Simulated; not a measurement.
Records of electronic-structure calculations.

**Lattice dynamics of (SiC)1(MgO)3 [0001] superlattice, started as wurtzite**

It takes space group P3m1 (No. 156, trigonal). The conventional cell has a = 3.315 Å, b = 3.315 Å, c = 10.338 Å, α = 90.00°, β = 90.00°, γ = 120.00°. Nearest to C lie 1 Si at 1.70 Å and 3 Mg at 2.08 Å. Mg has 1 O at 2.02 Å and 3 C at 2.08 Å nearest. Nearest to Mg lie 4 O at 1.97 to 2.01 Å. Nearest to Mg lie 4 O at 1.97 to 2.09 Å. Nearest to O lie 4 Mg at 1.97 to 2.02 Å. Nearest to O lie 4 Mg at 1.97 to 2.01 Å. Farther neighbours and most contacts between anions are not listed.

```xyz
8
Lattice="3.3152 0.0000 0.0000 -1.6576 2.8710 0.0000 0.0000 0.0000 10.3376" Properties=species:S:1:pos:R:3 pbc="T T T"
C     0.0000    1.9140    1.8165
Mg    1.6576    0.9570    2.6361
Mg    0.0000    1.9140    5.1205
Mg    1.6576    0.9570    7.5962
O     1.6576    0.9570    4.6604
O     0.0000    1.9140    7.1332
O     1.6576    0.9570    9.6854
Si    0.0000    1.9140    0.1179
```

```
method                                                  : DFT PBEsol, scalar-relativistic, plane waves, PAW
program                                                 : unnamed code
settings of one run                                     : cutoff 420 eV, 12×12×4 k-mesh, Methfessel-Paxton occupations, smearing width 0.2 eV
cost                                                    : 4 runs, 3.7 min in all on 4 threads of Intel Xeon Platinum 8488C (Sapphire Rapids), shared host (the runs of this entry)
notes                                                   : The structure was built from a prototype and need not be the compound’s stable phase. With no gap, or one that is small against the smearing, the frequencies hang on the k mesh and the smearing, most of all near Kohn anomalies. The starting cell was built on a prototype and not taken from a measurement, so the phase need not exist. These are harmonic frequencies at zero temperature: anharmonic shifts, linewidths and thermal expansion are left out.
space group after relaxation (within 0.01 Å)            : P3m1
volume per atom                                         : 12.3 Å³
electronic character                                    : no gap on this mesh
highest optical mode at the zone centre (no LO-TO term) : 1009 cm⁻¹
lowest optical zone-centre mode                         : -307 cm⁻¹
imaginary modes at Γ (the only wavevector solved)       : yes
```

A zone-centre mode is imaginary (307.1i cm⁻¹), so this structure is not a minimum of the energy. The optical modes at Γ span -307 to 1009 cm⁻¹ (negative means imaginary).

[Logs are printed without paths, hosts, clocks, repeated set-up lines and the standing remarks that a program may print on its own settings, such as how far it seeks lower states.]

[Hosts, paths, dates, database ids (printed as entryN), source tags and the programs' standing remarks are cut or masked in the printed files.]
